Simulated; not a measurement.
# Effective band structure of Y2Al3Tl3 (Tl on 50 % of the Al sites, one arrangement), part 3 of 4

Wanted: the spectral function A(k,E) of Y2Al3Tl3 (Tl on 50 % of the Al sites, one arrangement) along the parent's path. Spin–orbit coupling is left out of the bands unless a step names it.

DFT, LDA, plane-wave PAW, default files, scalar-relativistic.

So far: The starting structure; Relaxation; Effective bands.

The structure was built from a prototype and need not be the compound's stable phase.

### Step 3. Effective bands (continued)

Valence density in the ac plane at fractional y = 0.003, with atoms of Y and Tl and Al within 0.2 Å of it. It is the smooth field of the valence electrons, not physical close to the nuclei.

Values in e/Å³, 12 rows by 16 columns, each cell a mean:
```
2.9 1.3 0.2 0.1 0.2 0.2 0.1 0.1 0.1 0.1 0.2 0.2 0.1 0.3 1.5 3.1
0.5 0.2 0.2 0.2 0.2 0.2 0.2 0.1 0.1 0.2 0.2 0.2 0.1 0.2 0.5 0.8
0.1 0.1 0.2 0.1 0.1 0.1 0.2 0.2 0.2 0.2 0.1 0.1 0.1 0.1 0.1 0.1
0.1 0.1 0.2 0.1 0.1 0.2 0.2 0.2 0.2 0.2 0.1 0.1 0.1 0.1 0.2 0.1
0.1 0.1 0.1 0.2 0.2 0.2 0.2 0.8 1.5 1.2 0.4 0.1 0.1 0.2 0.1 0.1
0.1 0.1 0.1 0.1 0.1 0.2 0.9 3.0 3.5 2.5 0.5 0.1 0.1 0.1 0.1 0.1
0.1 0.1 0.1 0.1 0.1 0.2 1.2 2.9 2.8 1.1 0.2 0.2 0.2 0.2 0.1 0.1
0.1 0.1 0.2 0.1 0.1 0.1 0.3 0.6 0.4 0.2 0.3 0.7 1.2 0.9 0.3 0.1
0.1 0.1 0.1 0.1 0.1 0.1 0.1 0.1 0.1 0.3 1.1 4.3 5.8 2.5 0.5 0.2
0.1 0.1 0.1 0.1 0.1 0.1 0.2 0.1 0.2 0.4 1.8 4.9 4.4 1.4 0.3 0.1
1.2 0.9 0.3 0.1 0.1 0.2 0.2 0.1 0.1 0.2 0.7 1.0 0.7 0.3 0.2 0.6
3.5 2.4 0.5 0.1 0.1 0.2 0.1 0.1 0.1 0.1 0.2 0.2 0.2 0.2 0.9 2.8
```
Columns run along a (7.7 Å), rows up along c (7.7 Å). Atoms in or near the plane, at fractional coordinates: Y at (0.00, 0.99), Y at (0.50, 0.51), Tl at (0.74, 0.24), Al at (0.27, 0.76).

ELF in the ac plane at fractional y = 0.003, with atoms of Y and Tl and Al within 0.2 Å of it. It is the smooth field of the valence electrons, not physical close to the nuclei.

Ten even steps from '0' (0.01) to '9' (0.83), each cell a mean:
```
7972255432112355522798
9832577543234567521699
6324775345456777521367
1147721036667777521112
2468313158766665432112
3577222277644333333333
3466313675321111344443
2345567742244311244433
1124566413799831244322
0012343128989941233211
0012232159859931232110
0112221169889722332110
1112221159997213333211
1122321025642134444321
2222321101111344324432
2223322222223342002432
2222223333333330003432
1111123443323431014431
3321124443222343344311
9962134433212334443226
9994134332111233332279
6994134432111234431598
```
Columns run along a (7.7 Å), rows up along c (7.7 Å). Atoms in or near the plane, at fractional coordinates: Y at (0.00, 0.99), Y at (0.50, 0.51), Tl at (0.74, 0.24), Al at (0.27, 0.76).

Electrostatic potential energy in the ac plane at fractional y = 0.003, with atoms of Y and Tl and Al within 0.2 Å of it. With pseudopotentials it is smooth inside the atoms' cores, unlike the true potential.

Ten even steps from '0' (-43 eV) to '9' (13 eV), each cell a mean:
```
0158999999999999998510
1479998889999999998620
6799876679999999998755
8999766668999999999888
9998678768999999999999
9997688679999999999999
9997666789998999999999
9998777899876789999999
9999999997522479999999
9999999984000279999999
9999999861000379999999
9999999861001589999999
9999999863124899999999
9999999986678998767899
9999999998899985213699
9999999999999851111699
9999999999999731212699
9999999999999721114899
7788999999999842258998
3358999999999877789985
0037999999999999999851
0037999999999999999620
```
Columns run along a (7.7 Å; values clipped at the 3rd and 97th percentile), rows up along c (7.7 Å). Atoms in or near the plane, at fractional coordinates: Y at (0.00, 0.99), Y at (0.50, 0.51), Tl at (0.74, 0.24), Al at (0.27, 0.76).

Recipe: projected DOS times atomic cross section and asymmetry factor (unpolarised light, 54.7° from the beam), occupied states only, Fermi edge at 20 K, a Lorentzian width of 0.2 eV growing by 0.03 eV per eV of binding energy, and a resolution of 0.45 eV. Curves are cut 10 eV under the photon energy, above any shell that the free atom's threshold puts out of reach, or at the lower edge of the window: 10.5 eV at 21.2 eV, 24.4 eV at 40.8 eV, 24.4 eV at 400 eV, 24.4 eV at 1486.7 eV and 24.4 eV at 5414.7 eV. A star in tables and legends marks shells that hold the states left over by the projection (0.2 % of the filled ones), a stand-in for orbitals that the files don't project on. Matrix elements of the solid and inelastic losses aren't modelled, nor non-dipole terms, which matter above 3 keV.

Share of each shell in the spectrum's area (%), by photon energy:

| shell | 21.2 eV | 40.8 eV | 400 eV | 1486.7 eV | 5414.7 eV |
| --- | --- | --- | --- | --- | --- |
| Y 4p | 0.0 | 6.3 | 32.0 | 18.7 | 15.6 |
| Y 4d | 80.6 | 1.5 | 8.3 | 1.6 | 0.4 |
| Tl 6s | 3.1 | 0.1 | 1.6 | 1.3 | 2.8 |
| Tl 6p | 12.9 | 0.4 | 0.9 | 0.9 | 1.7 |
| Tl 5d | 0.0 | 91.1 | 53.2 | 76.4 | 78.8 |
| Al 3s | 1.7 | 0.3 | 2.2 | 0.8 | 0.6 |
| Al 3p | 1.5 | 0.4 | 1.6 | 0.2 | 0.0 |

Cross sections used, in Mb an electron:

| shell | 21.2 eV | 40.8 eV | 400 eV | 1486.7 eV | 5414.7 eV |
| --- | --- | --- | --- | --- | --- |
| Y 4p | - | 0.84 | 0.020 | 0.0021 | 8.9e-5 |
| Y 4d | 4.2 | 0.46 | 0.012 | 4.0e-4 | 4.7e-6 |
| Tl 6s | 0.21 | 0.022 | 0.0028 | 4.1e-4 | 4.6e-5 |
| Tl 6p | 0.60 | 0.11 | 0.0011 | 1.9e-4 | 2.0e-5 |
| Tl 5d | - | 4.7 | 0.013 | 0.0032 | 1.7e-4 |
| Al 3s | 0.15 | 0.15 | 0.0054 | 3.5e-4 | 1.3e-5 |
| Al 3p | 0.070 | 0.10 | 0.0019 | 4.0e-5 | 4.4e-7 |

States with weight above 0.08 nearest the zero at Γ of the zone, within the window kept, -9.0 to 2.7 eV (levels that the program groups as degenerate share a row):

| E (eV) | weight, total |
| --- | --- |
| -1.58 | 0.93 |
| -1.48 | 0.96 |
| -1.47 | 0.96 |
| -0.42 | 0.08 |
| 0.81 | 0.22 |
| 1.54 | 0.41 |
| 1.84 | 0.66 |
| 2.13 | 0.93 |
| 2.43 | 0.61 |
| 2.58 | 0.21 |

States with weight above 0.08 nearest the zero at X of the zone, within the window kept, -9.0 to 2.7 eV (levels that the program groups as degenerate share a row):

| E (eV) | weight, total |
| --- | --- |
| -1.55 | 0.50 |
| -1.43 | 0.50 |
| -1.40 | 0.50 |
| -1.23 | 0.50 |
| -1.09 | 0.50 |
| -0.90 | 0.50 |
| 1.05 | 0.50 |
| 1.41 | 0.50 |
| 1.47 | 0.50 |
| 1.75 | 0.50 |

States with weight above 0.08 nearest the zero at M of the zone, within the window kept, -9.0 to 2.7 eV (levels that the program groups as degenerate share a row):

| E (eV) | weight, total |
| --- | --- |
| -3.03 | 0.14 |
| -2.90 | 0.13 |
| -0.44 | 0.94 |
| -0.42 | 0.92 |
| 0.81 | 0.78 |
| 1.54 | 0.59 |
| 1.84 | 0.34 |
| 2.43 | 0.39 |
| 2.58 | 0.79 |
| 2.72 | 0.94 |

States with weight above 0.08 nearest the zero at R of the zone, within the window kept, -9.0 to 2.7 eV (levels that the program groups as degenerate share a row):

| E (eV) | weight, total |
| --- | --- |
| -5.15 | 0.83 |
| -3.75 | 0.95 |
| -2.30 | 0.96 |
| -2.30 | 0.97 |
| -2.29 | 0.97 |
| -1.37 | 0.10 |
| 1.31 | 0.33 |
| 1.96 | 0.20 |
| 2.38 | 0.13 |
| 2.71 | 0.57 |

The largest force component on a free atom is 0.010 eV/Å, so the atoms are at rest for these settings too. At the Fermi level the DOS is 6.64 states/eV a cell, and on the broadened curves Y 4d holds 37 % of the total there.

### Step 4. Before relaxation

The unrelaxed cell shows how much of the result comes from relaxation.

Contents of input.yaml:

```yaml
crystal:
  lattice:
    - [4.46001528, -4.46001528, -4.46001528]
    - [-4.46001528, 4.46001528, -4.46001528]
    - [4.46001528, 4.46001528, 4.46001528]
  atoms:
    - { symbol: "Y", position: [0.5, 0.5, 0.0] }
    - { symbol: "Y", position: [0.0, 0.0, 0.0] }
    - { symbol: "Y", position: [0.0, 0.5, 0.5] }
    - { symbol: "Y", position: [0.5, 0.0, 0.5] }
    - { symbol: Tl, position: [0.5, 0.25, 0.25] }
    - { symbol: Tl, position: [0.0, 0.75, 0.25] }
    - { symbol: Al, position: [0.0, 0.25, 0.75] }
    - { symbol: Al, position: [0.5, 0.75, 0.75] }
    - { symbol: Tl, position: [0.75, 0.75, 0.5] }
    - { symbol: Tl, position: [0.25, 0.25, 0.5] }
    - { symbol: Al, position: [0.25, 0.75, 0.0] }
    - { symbol: Al, position: [0.75, 0.25, 0.0] }
    - { symbol: Tl, position: [0.25, 0.5, 0.25] }
    - { symbol: Tl, position: [0.75, 0.0, 0.25] }
    - { symbol: Al, position: [0.75, 0.5, 0.75] }
    - { symbol: Al, position: [0.25, 0.0, 0.75] }
kpoints:
  mp_grid: { grid: [6, 6, 6] }
scf:
  occupations: { method: fermi_dirac, width: 0.05 }
  n_extra_bands: 18
hamiltonian:
  xc: lda
  pseudopotentials: { kind: paw }
output:
  forces: true
  stress: true
  efg: { contact_densities: true }
  dos:
    projected: true
    de: 0.05
    e_range: [-30, 12]
    method: { smearing: { sigma: 0.1, scheme: gaussian } }
  eigenstates:
    kpoints:
      - [0.0, 0.0, 0.0]
      - [-0.08333333, 0.08333333, 0.08333333]
      - [-0.16666667, 0.16666667, 0.16666667]
      - [-0.25, 0.25, 0.25]
      - [-0.33333333, 0.33333333, 0.33333333]
      - [-0.41666667, 0.41666667, 0.41666667]
      # [... 32 more points ...]
      - [-0.16666667, -0.16666667, 0.16666667]
      - [-0.08333333, -0.08333333, 0.08333333]
    e_range: [-9.0, 4.0]
    unfold: { supercell_matrix: [[1, -1, -1], [-1, 1, -1], [1, 1, 1]] }
```

On the command line:

```bash
dft run input.yaml --threads 4 --pin off --max-ram 12288MiB --backend cpu --events-out ev --progress --plain --runs-dir out
```

Numbers of over 12 decimals in the logs are rounded to 6 here.

Log:

```text
[...]
Crystal: 16 atoms, lattice volume = 354.870 Å³
Basis set: ecut = 420 eV, 6963 PW (Γ)
Bands: 88, of which v1, the nominal top of the filled ones, is band 70 counted from 1 (69 counted from 0)
Symmetry: 8 space group operations
[...]
k-points: 46 of 216 (time reversal used)
[...]
SCF iter   1: F=—  HF=-84944.277949 eV  |F-HF|=—  |Δ(HF+E_count)|=         —  Δρ=5.55e-3  dr2=2.23e-1  ethr=1.77e-3  ⟨swp⟩=6.2  Hψ=15233  notcnv=0  defer=44
[...]
SCF iter   7: F=-84944.224652 eV  HF=-84944.224652 eV  |F-HF|=6.45e-9  |Δ(HF+E_count)|=   2.21e-8  Δρ=1.70e-6  dr2=1.42e-8  ethr=7.14e-11  ⟨swp⟩=10.4  Hψ=16520  notcnv=0
SCF 1 converged in 7 iterations: F = -84944.224652 eV  dr2 = 1.42e-8
[...]
SCF converged after 7 iterations
Free energy (F): -84944.224652 eV
[...]
Internal energy: -84944.177033 eV  (E = F + TS)
E sigma→0 (E₀):  -84944.200842 eV
Entropy (-TS):   -0.047619 eV (-2.976 meV/atom)
Fermi energy:    10.813421 eV
[...]
--- Forces (eV/Å), atoms counted from 1 ---
  atom   1  Y     -0.40019844    -0.40019844    -0.00000000
  atom   2  Y     -0.40019844    -0.40019844    -0.00000000
  atom   3  Y      0.41493384     0.41493384    -0.00000000
  atom   4  Y      0.41493384     0.41493384    -0.00000000
  atom   5  Tl     0.00544591    -0.49236329     0.00000000
  atom   6  Tl     0.00544591    -0.49236329    -0.00000000
  atom   7  Al     0.00416150     0.38032534    -0.00000000
  atom   8  Al     0.00416150     0.38032534    -0.00000000
  atom   9  Tl     0.47045290     0.47045290     0.00000000
  atom  10  Tl     0.47045290     0.47045290     0.00000000
  atom  11  Al    -0.38276993    -0.38276993     0.00000000
  atom  12  Al    -0.38276993    -0.38276993     0.00000000
  atom  13  Tl    -0.49236329     0.00544591     0.00000000
  atom  14  Tl    -0.49236329     0.00544591     0.00000000
  atom  15  Al     0.38032534     0.00416150    -0.00000000
  atom  16  Al     0.38032534     0.00416150     0.00000000
  max |Σ_I F_I| component: 2.44e-5 eV/Å
--- Stress (GPa, compression-positive) ---
       -1.756500      -0.340084       0.000000
       -0.340084      -1.756500       0.000000
       -0.000000       0.000000      -1.581016
  P = ⅓ Tr σ = -1.6980 GPa (-16.980 kbar)
[...]
atom   1  Y  V_zz =    -0.494497   η = 0.7546   by run symmetry: allowed
            electrostatic potential = -5718.659210 V   contact ρ = 441921.297168 e/Å³
  atom   2  Y  V_zz =    -0.494497   η = 0.7546   by run symmetry: allowed
            electrostatic potential = -5718.659210 V   contact ρ = 441921.297168 e/Å³
  atom   3  Y  V_zz =    -0.396199   η = 0.7560   by run symmetry: allowed
            electrostatic potential = -5718.659007 V   contact ρ = 441921.289826 e/Å³
  atom   4  Y  V_zz =    -0.396199   η = 0.7560   by run symmetry: allowed
            electrostatic potential = -5718.659007 V   contact ρ = 441921.289826 e/Å³
  atom   5  Tl V_zz =   +26.452381   η = 0.0213   by run symmetry: allowed
            electrostatic potential = -17134.476540 V   contact ρ = 15225063.630656 e/Å³
  atom   6  Tl V_zz =   +26.452381   η = 0.0213   by run symmetry: allowed
            electrostatic potential = -17134.476540 V   contact ρ = 15225063.630656 e/Å³
  atom   7  Al V_zz =    +2.494970   η = 0.0082   by run symmetry: allowed
            electrostatic potential = -1234.401754 V   contact ρ = 9989.062112 e/Å³
  atom   8  Al V_zz =    +2.494970   η = 0.0082   by run symmetry: allowed
            electrostatic potential = -1234.401754 V   contact ρ = 9989.062112 e/Å³
  atom   9  Tl V_zz =   +25.246440   η = 0.0027   by run symmetry: allowed
            electrostatic potential = -17134.463162 V   contact ρ = 15225065.501066 e/Å³
  atom  10  Tl V_zz =   +25.246440   η = 0.0027   by run symmetry: allowed
            electrostatic potential = -17134.463162 V   contact ρ = 15225065.501066 e/Å³
  atom  11  Al V_zz =    +2.549062   η = 0.0075   by run symmetry: allowed
            electrostatic potential = -1234.465208 V   contact ρ = 9989.012660 e/Å³
  atom  12  Al V_zz =    +2.549062   η = 0.0075   by run symmetry: allowed
            electrostatic potential = -1234.465208 V   contact ρ = 9989.012660 e/Å³
  atom  13  Tl V_zz =   +26.452381   η = 0.0213   by run symmetry: allowed
            electrostatic potential = -17134.476540 V   contact ρ = 15225063.630656 e/Å³
  atom  14  Tl V_zz =   +26.452381   η = 0.0213   by run symmetry: allowed
            electrostatic potential = -17134.476540 V   contact ρ = 15225063.630656 e/Å³
  atom  15  Al V_zz =    +2.494970   η = 0.0082   by run symmetry: allowed
            electrostatic potential = -1234.401754 V   contact ρ = 9989.062112 e/Å³
  atom  16  Al V_zz =    +2.494970   η = 0.0082   by run symmetry: allowed
            electrostatic potential = -1234.401754 V   contact ρ = 9989.062112 e/Å³
--- Band table (eV; the first three rows and the last of 46) ---
  k-point 0: bands = [... 66 lower, 10.4173, 10.4314, 10.4320, 10.4537, 11.9709, 11.9904, 12.0474, 12.5230, ... 14 higher]
  k-point 1: bands = [... 66 lower, 10.2303, 10.2603, 10.3047, 10.5111, 11.3525, 11.4154, 11.7692, 12.3900, ... 14 higher]
  k-point 2: bands = [... 66 lower, 9.8514, 9.9169, 10.7806, 10.8762, 11.0156, 11.1071, 11.1781, 11.3255, ... 14 higher]
  k-point 45: bands = [... 66 lower, 9.3664, 9.5890, 9.7281, 9.7323, 9.7907, 12.2725, 12.2910, 12.2929, ... 14 higher]
```

Elapsed: 67 s, on 4 threads of Arm Neoverse V2, shared host; peak memory 1.9 GiB; 4.4 min of CPU time.

Numbers from this step:

| Property | Result |
| --- | --- |
| free energy | -84944.2247 eV |
| energy at zero smearing | -84944.2008 eV |
| smearing term TS | 0.04762 eV |
| Fermi energy | 10.81 eV |
| pressure | -1.698 GPa |
| share of occupied states in no projected shell | 0.0023 of the occupied states in the window |
| DOS at the Fermi level | 5.585 states/eV/cell |

[end of part 3 of 4]

[Logs are printed without paths, hosts, clocks, repeated set-up lines and the standing remarks that a program may print on its own settings, such as how far it seeks lower states.]

[Hosts, paths, dates, database ids (printed as entryN), source tags and the programs' standing remarks are cut or masked in the printed files.]

[Maps of the electrostatic potential energy from the program leave out the sawtooth potential of an applied field or a dipole correction, so their vacuum need not be flat; work functions include it.]
